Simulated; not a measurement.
# Ca on Sc(0001): change of the work function, part 2 of 5

Wanted: Δφ(θ) for Ca/Sc(0001), starting from the bridge site.

Plane-wave DFT, r2SCAN, built-in PAW (the session's first sound run).

So far, work function, upper face (eV): step 2 (the clean slab) 3.68.

**3. The covered slab, k-mesh 4×4×1, coverage 0.111 ML**

System of this step: Ca/Sc(0001). The cell holds 37 atoms: 36 Sc and 1 Ca. Cell: a = 9.930 Å, b = 9.930 Å, c = 29.063 Å, α = 90.0°, β = 90.0°, γ = 60.0°. Vacuum lies along c.

The clean slab as it ended is repeated in the plane and the adsorbate is set on one face; the cell's size fixes the coverage, and the k-mesh shrinks with it to keep the sampling density about even. Adsorbate and upper layers relax, since the dipole depends on the height.

input.yaml

```yaml
crystal:
  lattice:
    - [9.93, 0.0, 0.0]
    - [4.965, 8.5996322595, 0.0]
    - [0.0, 0.0, 29.0625182261]
  atoms:
    - { symbol: Sc, position: [0.2222222222, 0.2222222222, 0.3096772251] }
    - { symbol: Sc, position: [0.0, 0.0, 0.4004494693] }
    - { symbol: Sc, position: [0.2222222222, 0.2222222222, 0.4917645917] }
    - { symbol: Sc, position: [0.0, 0.0, 0.579040595] }
    - { symbol: Sc, position: [0.2222222222, 0.5555555556, 0.3096772251] }
    - { symbol: Sc, position: [0.0, 0.3333333333, 0.4004494693] }
    - { symbol: Sc, position: [0.2222222222, 0.5555555556, 0.4917645917] }
    - { symbol: Sc, position: [0.0, 0.3333333333, 0.579040595] }
    - { symbol: Sc, position: [0.2222222222, 0.8888888889, 0.3096772251] }
    - { symbol: Sc, position: [0.0, 0.6666666667, 0.4004494693] }
    - { symbol: Sc, position: [0.2222222222, 0.8888888889, 0.4917645917] }
    - { symbol: Sc, position: [0.0, 0.6666666667, 0.579040595] }
    - { symbol: Sc, position: [0.5555555556, 0.2222222222, 0.3096772251] }
    - { symbol: Sc, position: [0.3333333333, 0.0, 0.4004494693] }
    - { symbol: Sc, position: [0.5555555556, 0.2222222222, 0.4917645917] }
    - { symbol: Sc, position: [0.3333333333, 0.0, 0.579040595] }
    - { symbol: Sc, position: [0.5555555556, 0.5555555556, 0.3096772251] }
    - { symbol: Sc, position: [0.3333333333, 0.3333333333, 0.4004494693] }
    - { symbol: Sc, position: [0.5555555556, 0.5555555556, 0.4917645917] }
    - { symbol: Sc, position: [0.3333333333, 0.3333333333, 0.579040595] }
    - { symbol: Sc, position: [0.5555555556, 0.8888888889, 0.3096772251] }
    - { symbol: Sc, position: [0.3333333333, 0.6666666667, 0.4004494693] }
    - { symbol: Sc, position: [0.5555555556, 0.8888888889, 0.4917645917] }
    - { symbol: Sc, position: [0.3333333333, 0.6666666667, 0.579040595] }
    - { symbol: Sc, position: [0.8888888889, 0.2222222222, 0.3096772251] }
    - { symbol: Sc, position: [0.6666666667, 0.0, 0.4004494693] }
    - { symbol: Sc, position: [0.8888888889, 0.2222222222, 0.4917645917] }
    - { symbol: Sc, position: [0.6666666667, 0.0, 0.579040595] }
    - { symbol: Sc, position: [0.8888888889, 0.5555555556, 0.3096772251] }
    - { symbol: Sc, position: [0.6666666667, 0.3333333333, 0.4004494693] }
    - { symbol: Sc, position: [0.8888888889, 0.5555555556, 0.4917645917] }
    - { symbol: Sc, position: [0.6666666667, 0.3333333333, 0.579040595] }
    - { symbol: Sc, position: [0.8888888889, 0.8888888889, 0.3096772251] }
    - { symbol: Sc, position: [0.6666666667, 0.6666666667, 0.4004494693] }
    - { symbol: Sc, position: [0.8888888889, 0.8888888889, 0.4917645917] }
    - { symbol: Sc, position: [0.6666666667, 0.6666666667, 0.579040595] }
    - { symbol: Ca, position: [0.1666666667, 0.0, 0.6903227749] }
kpoints:
  mp_grid: { grid: [4, 4, 1] }
hamiltonian:
  xc: r2scan
scf:
  occupations: { method: fermi_dirac, width: 0.1 }
  convergence: { dr2_threshold: 1.0e-08 }
efield:
  axis: 3
  dipole_correction: true
  ramp_position: 0.97
  ramp_width: 0.06
relax:
  f_tol: 0.02
  max_steps: 60
  constraints:
    - { sites: [0, 1, 4, 5, 8, 9, 12, 13, 16, 17, 20, 21, 24, 25, 28, 29, 32, 33] }
output:
  bader: true
  write_potential: true
  write_density: true
  volumetric_format: npy
```

The run is started by

```
$ dft run input.yaml --threads 4 --pin off --max-ram 12288MiB --backend cpu --events-out ev --progress --plain --runs-dir out
```

Numbers of over 12 decimals in the logs are rounded to 6 here.

The log of the run:

```text
[...]
Crystal: 37 atoms, lattice volume = 2481.775 Å³
Basis set: ecut = 500 eV, 62913 PW (Γ), exchange–correlation on 300×300×864 points (64 copies of the dense FFT grid, shifted against one another)
Bands: 244, of which v1, the nominal top of the filled ones, is band 203 counted from 1 (202 counted from 0)
Symmetry: 2 space group operations
[...]
k-points: 7 of 16 (time reversal used)
[...]
SCF iter   1: F=—  HF=-78868.591703 eV  |F-HF|=—  |Δ(HF+E_count)|=         —  Δρ=7.82e-3  dr2=8.30e0  dr2_τ=1.08e-1  ethr=1.77e-3  p=0.461 e·Å  D=3.36e-2 V/Å  ΔV_dip=-0.98 eV  dr2_dipole=3.35e0  V_vac-E_F(+/−)=2.45/3.43 eV  ⟨swp⟩=14.1  Hψ=9325  notcnv=0
[...]
SCF iter  12: F=-78868.842627 eV  HF=-78868.842627 eV  |F-HF|=5.53e-10  |Δ(HF+E_count)|=   5.57e-8  Δρ=2.31e-7  dr2=3.32e-9  dr2_τ=6.12e-11  ethr=1.00e-12  p=0.465 e·Å  D=3.39e-2 V/Å  ΔV_dip=-0.98 eV  dr2_dipole=2.09e-10  V_vac-E_F(+/−)=2.76/3.75 eV  ⟨swp⟩=46.6  Hψ=33225  notcnv=0
SCF 1 converged in 12 iterations: F = -78868.842627 eV  dr2 = 3.32e-9
[...]
relax step   1: F+E_penalty+E_count = -78868.84262700 eV  Δ(F+E_penalty+E_count) = +0.000e0 eV  max|allowed force component| = 7.964e-1 eV/Å  Δτ_max = 0.0000 Å  (12 SCF iters, accepted)
[...]
SCF iter  11: F=-78869.021320 eV  HF=-78869.021320 eV  |F-HF|=1.72e-9  |Δ(HF+E_count)|=   2.21e-8  Δρ=2.84e-7  dr2=4.81e-9  dr2_τ=1.07e-10  ethr=2.19e-12  p=0.456 e·Å  D=3.33e-2 V/Å  ΔV_dip=-0.97 eV  dr2_dipole=1.05e-11  V_vac-E_F(+/−)=2.78/3.75 eV  ⟨swp⟩=14.9  Hψ=16046  notcnv=0
SCF 2 converged in 11 iterations: F = -78869.021320 eV  dr2 = 4.81e-9
[...]
relax step   2: F+E_penalty+E_count = -78869.02132041 eV  Δ(F+E_penalty+E_count) = -1.787e-1 eV  max|allowed force component| = 6.822e-1 eV/Å  Δτ_max = 0.1944 Å  (11 SCF iters, accepted)
SCF iter   1: F=—  HF=-78869.000433 eV  |F-HF|=—  |Δ(HF+E_count)|=         —  Δρ=2.07e-3  dr2=7.30e-1  dr2_τ=2.00e0  ethr=1.36e-3  p=0.456 e·Å  D=3.33e-2 V/Å  ΔV_dip=-0.97 eV  dr2_dipole=7.18e-2  V_vac-E_F(+/−)=2.78/3.75 eV  ⟨swp⟩=6.1  Hψ=4258  notcnv=0
[...]
SCF iter  11: F=-78869.124945 eV  HF=-78869.124945 eV  |F-HF|=1.22e-9  |Δ(HF+E_count)|=   6.82e-9  Δρ=2.14e-7  dr2=3.14e-9  dr2_τ=5.64e-11  ethr=2.46e-12  p=0.423 e·Å  D=3.09e-2 V/Å  ΔV_dip=-0.90 eV  dr2_dipole=5.80e-10  V_vac-E_F(+/−)=2.85/3.75 eV  ⟨swp⟩=11.4  Hψ=12724  notcnv=0
SCF 3 converged in 11 iterations: F = -78869.124945 eV  dr2 = 3.14e-9
relax step   3: F+E_penalty+E_count = -78869.12494518 eV  Δ(F+E_penalty+E_count) = -1.036e-1 eV  max|allowed force component| = 2.100e-1 eV/Å  Δτ_max = 0.1950 Å  (11 SCF iters, accepted)
[...]
relax step   4: F+E_penalty+E_count = -78869.16272423 eV  Δ(F+E_penalty+E_count) = -3.778e-2 eV  max|allowed force component| = 6.739e-2 eV/Å  Δτ_max = 0.1942 Å  (11 SCF iters, accepted)
[...]
relax step   5: F+E_penalty+E_count = -78869.16513078 eV  Δ(F+E_penalty+E_count) = -2.407e-3 eV  max|allowed force component| = 1.998e-2 eV/Å  Δτ_max = 0.0277 Å  (9 SCF iters, accepted)
[...]
relax step   6: F+E_penalty+E_count = -78869.16576146 eV  Δ(F+E_penalty+E_count) = -6.307e-4 eV  max|allowed force component| = 1.956e-2 eV/Å  Δτ_max = 0.0222 Å  (8 SCF iters, accepted)
[...]
relax step   7: F+E_penalty+E_count = -78869.16764191 eV  Δ(F+E_penalty+E_count) = -1.880e-3 eV  max|allowed force component| = 1.931e-2 eV/Å  Δτ_max = 0.1122 Å  (11 SCF iters, accepted)
[...]
relax step   8: F+E_penalty+E_count = -78869.16946589 eV  Δ(F+E_penalty+E_count) = -1.824e-3 eV  max|allowed force component| = 2.242e-2 eV/Å  Δτ_max = 0.1825 Å  (10 SCF iters, accepted)
SCF iter   1: F=—  HF=-78869.102475 eV  |F-HF|=—  |Δ(HF+E_count)|=         —  Δρ=1.02e-3  dr2=1.03e-1  dr2_τ=9.45e-1  ethr=2.34e-4  p=0.405 e·Å  D=2.95e-2 V/Å  ΔV_dip=-0.86 eV  dr2_dipole=2.00e-3  V_vac-E_F(+/−)=2.89/3.75 eV  ⟨swp⟩=5.6  Hψ=4250  notcnv=0
[...]
SCF iter  10: F=-78869.170220 eV  HF=-78869.170220 eV  |F-HF|=6.26e-10  |Δ(HF+E_count)|=   1.00e-8  Δρ=2.01e-7  dr2=2.88e-9  dr2_τ=5.45e-11  ethr=2.46e-12  p=0.404 e·Å  D=2.94e-2 V/Å  ΔV_dip=-0.86 eV  dr2_dipole=6.55e-10  V_vac-E_F(+/−)=2.89/3.75 eV  ⟨swp⟩=10.6  Hψ=13084  notcnv=0
SCF 9 converged in 10 iterations: F = -78869.170220 eV  dr2 = 2.88e-9
relax step   9: F+E_penalty+E_count = -78869.17022039 eV  Δ(F+E_penalty+E_count) = -7.545e-4 eV  max|allowed force component| = 1.217e-2 eV/Å  Δτ_max = 0.1310 Å  (10 SCF iters, accepted)
NSCF: frozen V_eff on 7 k-points
[...]
SCF iter   2: F=-78869.170220 eV  HF=-78869.170220 eV  |F-HF|=3.78e-10  |Δ(HF+E_count)|=   1.32e-9  Δρ=1.43e-7  dr2=1.01e-9  dr2_τ=2.67e-11  ethr=1.00e-12  p=0.404 e·Å  D=2.94e-2 V/Å  ΔV_dip=-0.86 eV  dr2_dipole=2.98e-11  V_vac-E_F(+/−)=2.89/3.75 eV  ⟨swp⟩=9.0  Hψ=9799  notcnv=0
SCF 10 converged in 2 iterations: F = -78869.170220 eV  dr2 = 1.01e-9
[...]
SCF converged after 2 iterations
Free energy (F): -78869.170220 eV
[...]
Internal energy: -78866.570839 eV  (E = F + TS)
E sigma→0 (E₀):  -78867.870530 eV
Entropy (-TS):   -2.599382 eV (-70.254 meV/atom)
Fermi energy:    1.461795 eV
Dipole field:    D = 0.029423 V/Å  (p = 0.403538 e·Å, saw-weighted, corrected)
Work function:   Φ+ = 2.8921 eV   Φ− = 3.7472 eV
[...]
--- Forces (eV/Å), atoms counted from 1 ---
  atom   1  Sc    -0.00108202    -0.00056383     0.19885793
  atom   2  Sc    -0.04789316     0.01678857    -0.21348351
  atom   3  Sc     0.00334526     0.00443489    -0.00601567
  atom   4  Sc     0.00626411    -0.00323651    -0.00211402
  atom   5  Sc    -0.00006926     0.00081904     0.18642006
  atom   6  Sc     0.00000000     0.06657950    -0.20037088
  atom   7  Sc    -0.00628463     0.00207054    -0.00147697
  atom   8  Sc     0.00000000     0.00181661     0.00237983
  atom   9  Sc     0.00000000     0.00033345     0.21603036
  atom  10  Sc    -0.03940710    -0.04328326    -0.15489502
  atom  11  Sc     0.00000000    -0.01026337    -0.00786785
  atom  12  Sc     0.00004235    -0.00560276    -0.00846022
  atom  13  Sc     0.00000000    -0.00169305     0.17329601
  atom  14  Sc     0.04789316     0.01678857    -0.21348351
  atom  15  Sc     0.00000000    -0.00623943    -0.00110718
  atom  16  Sc    -0.00626411    -0.00323651    -0.00211402
  atom  17  Sc     0.00006926     0.00081904     0.18642006
  atom  18  Sc     0.03290288     0.01262167    -0.17150936
  atom  19  Sc     0.00628463     0.00207054    -0.00147697
  atom  20  Sc     0.00423803    -0.00036226     0.00397872
  atom  21  Sc     0.00032744     0.00001166     0.19687085
  atom  22  Sc     0.00000000    -0.06174990    -0.21664083
  atom  23  Sc    -0.00460905     0.00173491    -0.00092041
  atom  24  Sc     0.00000000     0.00648628     0.00191053
  atom  25  Sc     0.00108202    -0.00056383     0.19885793
  atom  26  Sc     0.00000000     0.02520952    -0.20522918
  atom  27  Sc    -0.00334526     0.00443489    -0.00601567
  atom  28  Sc     0.00000000     0.01047611     0.00220392
  atom  29  Sc     0.00000000     0.00078198     0.17091857
  atom  30  Sc    -0.03290288     0.01262167    -0.17150936
  atom  31  Sc     0.00000000    -0.00015068    -0.00212292
  atom  32  Sc    -0.00423803    -0.00036226     0.00397872
  atom  33  Sc    -0.00032744     0.00001166     0.19687085
  atom  34  Sc     0.03940710    -0.04328326    -0.15489502
  atom  35  Sc     0.00460905     0.00173491    -0.00092041
  atom  36  Sc    -0.00004235    -0.00560276    -0.00846022
  atom  37  Ca     0.00000000    -0.00246588     0.01220682
  max |Σ_I F_I| component: 1.12e-4 eV/Å
--- Band table (eV; the first three rows and the last of 7) ---
  k-point 0: bands = [... 199 lower, 1.3714, 1.3817, 1.3993, 1.4310, 1.5150, 1.5616, 1.5645, 1.5776, ... 37 higher]
  k-point 1: bands = [... 199 lower, 1.3728, 1.4093, 1.4383, 1.4497, 1.4725, 1.4827, 1.4920, 1.5203, ... 37 higher]
  k-point 2: bands = [... 199 lower, 1.3894, 1.3922, 1.4109, 1.4188, 1.4307, 1.4630, 1.4862, 1.5142, ... 37 higher]
  k-point 6: bands = [... 199 lower, 1.3563, 1.3751, 1.3861, 1.4255, 1.4628, 1.4721, 1.4877, 1.5074, ... 37 higher]
--- Relaxed structure (9 steps of the walk, 9 accepted, 0 SCFs on fresh bases) ---
  F+E_penalty+E_count = -78869.17022039 eV   max|allowed force component| = 1.217e-2 eV/Å
  atoms:
    - { symbol: Sc, position: [0.222222, 0.2222222222, 0.309677] }
    - { symbol: Sc, position: [1.666666729552216e-11, 0.0, 0.400449] }
    - { symbol: Sc, position: [0.220428, 0.225393, 0.490252] }
    - { symbol: Sc, position: [-0.00020936, 0.000475265, 0.572412] }
    - { symbol: Sc, position: [0.222222, 0.5555555556, 0.309677] }
    - { symbol: Sc, position: [1.6666640290097234e-11, 0.333333, 0.400449] }
    - { symbol: Sc, position: [0.220661, 0.556046, 0.491972] }
    - { symbol: Sc, position: [0.00634917, 0.320635, 0.581886] }
    - { symbol: Sc, position: [0.222222, 0.888889, 0.309677] }
    - { symbol: Sc, position: [-3.33333360913457e-11, 0.6666666667, 0.400449] }
    - { symbol: Sc, position: [0.222531, 0.888272, 0.487447] }
    - { symbol: Sc, position: [0.00342907, 0.672024, 0.582821] }
    - { symbol: Sc, position: [0.555556, 0.2222222222, 0.309677] }
    - { symbol: Sc, position: [0.333333, 0.0, 0.400449] }
    - { symbol: Sc, position: [0.555814, 0.221706, 0.493581] }
    - { symbol: Sc, position: [0.333067, 0.000475265, 0.572412] }
    - { symbol: Sc, position: [0.555556, 0.5555555556, 0.309677] }
    - { symbol: Sc, position: [0.333333, 0.333333, 0.400449] }
    - { symbol: Sc, position: [0.556626, 0.556046, 0.491972] }
    - { symbol: Sc, position: [0.330035, 0.333704, 0.580088] }
    - { symbol: Sc, position: [0.555556, 0.888889, 0.309677] }
    - { symbol: Sc, position: [0.333333, 0.6666666667, 0.400449] }
    - { symbol: Sc, position: [0.559021, 0.886315, 0.490554] }
    - { symbol: Sc, position: [0.330639, 0.672055, 0.576742] }
    - { symbol: Sc, position: [0.888889, 0.2222222222, 0.309677] }
    - { symbol: Sc, position: [0.666667, 0.0, 0.400449] }
    - { symbol: Sc, position: [0.887513, 0.225393, 0.490252] }
    - { symbol: Sc, position: [0.668477, -0.00361996, 0.580501] }
    - { symbol: Sc, position: [0.888889, 0.5555555556, 0.309677] }
    - { symbol: Sc, position: [0.666667, 0.333333, 0.400449] }
    - { symbol: Sc, position: [0.888955, 0.555424, 0.494455] }
    - { symbol: Sc, position: [0.669595, 0.333704, 0.580088] }
    - { symbol: Sc, position: [0.888889, 0.888889, 0.309677] }
    - { symbol: Sc, position: [0.666667, 0.6666666667, 0.400449] }
    - { symbol: Sc, position: [0.887998, 0.886315, 0.490554] }
    - { symbol: Sc, position: [0.657880, 0.672024, 0.582821] }
    - { symbol: Ca, position: [0.195768, -0.058203, 0.670668] }
--- Bader charges: 37 sites ---
  site symbol  charge [e]  shift [e] shared [e]
     0     Sc     -0.0018     0.0000    -0.1760
     1     Sc      0.6183     0.0000     0.1518
     2     Sc      0.6374     0.0000    -0.0091
     3     Sc     -0.0920     0.0000    -0.5771
     4     Sc      0.0009     0.0000    -0.1691
     5     Sc      0.6150     0.0000     0.1964
     6     Sc      0.6840     0.0000     0.3608
     7     Sc      0.1114     0.0000    -0.0804
     8     Sc     -0.0036     0.0000    -0.1760
     9     Sc      0.6415     0.0000     0.3693
    10     Sc      0.6551     0.0000     0.0994
    11     Sc     -0.3303     0.0000    -0.4523
    12     Sc      0.0002     0.0000    -0.1774
    13     Sc      0.6183     0.0000     0.1518
    14     Sc      0.7414     0.0000     0.5635
    15     Sc     -0.0921     0.0000    -0.5772
    16     Sc      0.0009     0.0000    -0.1692
    17     Sc      0.5190     0.0000     0.1143
    18     Sc      0.6840     0.0000     0.3608
    19     Sc      0.0366     0.0000    -0.2100
    20     Sc     -0.0005     0.0000    -0.1696
    21     Sc      0.5784     0.0000     0.1338
    22     Sc      0.6228     0.0000     0.1291
    23     Sc      0.1013     0.0000    -0.0902
    24     Sc     -0.0017     0.0000    -0.1760
    25     Sc      0.5490     0.0000     0.1447
    26     Sc      0.6375     0.0000    -0.0091
    27     Sc     -0.0010     0.0000    -0.3078
    28     Sc      0.0061     0.0000    -0.1650
    29     Sc      0.5190     0.0000     0.1143
    30     Sc      0.6236     0.0000     0.4540
    31     Sc      0.0367     0.0000    -0.2099
    32     Sc     -0.0005     0.0000    -0.1696
    33     Sc      0.6416     0.0000     0.3693
    34     Sc      0.6228     0.0000     0.1290
    35     Sc     -0.3302     0.0000    -0.4522
    36     Ca      0.8044     0.0000     0.6806
  maxima off the nuclei: 34, with 11.4538 electrons
  on the straight line to a nucleus their density falls by 4.7e-5 to 1.2e-2 of itself; PAW files or a low cutoff
  can make one that falls by little (a run on other files and one at a higher cutoff tell): if they did, read the shared
  charge, to which what the maxima have on the atom's side is counted
  estimated error of the sums over rays = 1.2e-3 e
```

Wall time 76 min (4 threads of Intel Xeon Platinum 8259CL at 2.50GHz (Skylake/Cascade Lake), shared host); peak memory 9.6 GiB; 4.8 h of CPU time.

Step by step:

```csv
step,energy less that of the first step (eV),largest force component (eV/Å)
1,0.0000,0.7964
2,-0.1787,0.6822
3,-0.2823,0.2100
4,-0.3201,0.0674
5,-0.3225,0.0200
6,-0.3231,0.0196
7,-0.3250,0.0193
8,-0.3268,0.0224
9,-0.3276,0.0122
```

The run keeps the 2 symmetry operations that it works with, so distortions that break them were not tested.

The atoms that moved most (Å):

```csv
atom,dx,dy,dz,length
Ca37,0.000,-0.501,-0.571,0.759
Sc4,0.000,0.004,-0.193,0.193
Sc16,0.000,0.004,-0.193,0.193
Sc8,0.000,-0.109,0.083,0.137
Sc36,-0.061,0.046,0.110,0.134
Sc12,0.061,0.046,0.110,0.134
Sc11,0.000,-0.005,-0.125,0.126
Sc24,0.000,0.046,-0.067,0.081
```

The relaxed structure:

```xyz
37
Lattice="9.9300 0.0000 0.0000 4.9650 8.5996 0.0000 0.0000 0.0000 29.0625" Properties=species:S:1:pos:R:3
Sc    3.3100    1.9110    9.0000
Sc    0.0000    0.0000   11.6381
Sc    3.3079    1.9383   14.2480
Sc    0.0003    0.0041   16.6357
Sc    4.9650    4.7776    9.0000
Sc    1.6550    2.8665   11.6381
Sc    4.9519    4.7818   14.2980
Sc    1.6550    2.7573   16.9111
Sc    6.6200    7.6441    9.0000
Sc    3.3100    5.7331   11.6381
Sc    6.6200    7.6388   14.1664
Sc    3.3707    5.7792   16.9382
Sc    6.6200    1.9110    9.0000
Sc    3.3100    0.0000   11.6381
Sc    6.6200    1.9066   14.3447
Sc    3.3097    0.0041   16.6357
Sc    8.2750    4.7776    9.0000
Sc    4.9650    2.8665   11.6381
Sc    8.2881    4.7818   14.2980
Sc    4.9341    2.8697   16.8588
Sc    9.9300    7.6441    9.0000
Sc    6.6200    5.7331   11.6381
Sc    9.9516    7.6220   14.2567
Sc    6.6200    5.7794   16.7616
Sc    9.9300    1.9110    9.0000
Sc    6.6200    0.0000   11.6381
Sc    9.9321    1.9383   14.2480
Sc    6.6200   -0.0311   16.8708
Sc   11.5850    4.7776    9.0000
Sc    8.2750    2.8665   11.6381
Sc   11.5850    4.7764   14.3701
Sc    8.3059    2.8697   16.8588
Sc   13.2400    7.6441    9.0000
Sc    9.9300    5.7331   11.6381
Sc   13.2184    7.6220   14.2567
Sc    9.8693    5.7792   16.9382
Ca    1.6550   -0.5005   19.4913
```

Numbers from this step:

| Quantity | Value |
| --- | --- |
| energy at zero smearing | -78867.8705 eV |
| work function, upper face | 2.892 eV |
| work function, lower face | 3.747 eV |
| dipole along the normal | 0.4035 e·Å |
| step between the vacuum levels | -0.8551 eV |

Running mean over 2.638 Å of the planar mean; the ramp of the sawtooth is left out. Electron's electrostatic potential energy less the Fermi level against z:

z (Å), electron's electrostatic potential energy less the Fermi level (eV) and a bar from the least value:
```
        4       3.74 ##############################
        5       3.71 ##############################
        6       3.47 #############################
        7       1.92 ########################
        8      -3.53 #######
        9      -5.62 
       10      -5.29 #
       11      -5.18 #
       12      -5.24 #
       13      -5.23 #
       14      -5.20 #
       15      -5.48 
       16      -5.62 
       17      -5.48 
       18      -2.78 #########
       19       1.34 ######################
       20       2.09 #########################
       21       2.53 ##########################
       22       2.83 ###########################
       23       2.88 ###########################
       24       2.89 ###########################
       25       2.89 ###########################
```

The relaxation took 9 steps and lowered the energy by 0.33 eV; the largest force on the free atoms ends at 0.012 eV/Å.

The covered face has 2.89 eV, -0.79 eV against the clean one; the bare back face has moved by -0.00 eV, a measure of how thin the slab is.

(Continued in part 3 of 5.)

[Logs are printed without paths, hosts, clocks, repeated set-up lines and the standing remarks that a program may print on its own settings, such as how far it seeks lower states.]

[Hosts, paths, dates, database ids (printed as entryN), source tags and the programs' standing remarks are cut or masked in the printed files.]

[Maps of the electrostatic potential energy from the program leave out the sawtooth potential of an applied field or a dipole correction, so their vacuum need not be flat; planar profiles and work functions include it.]
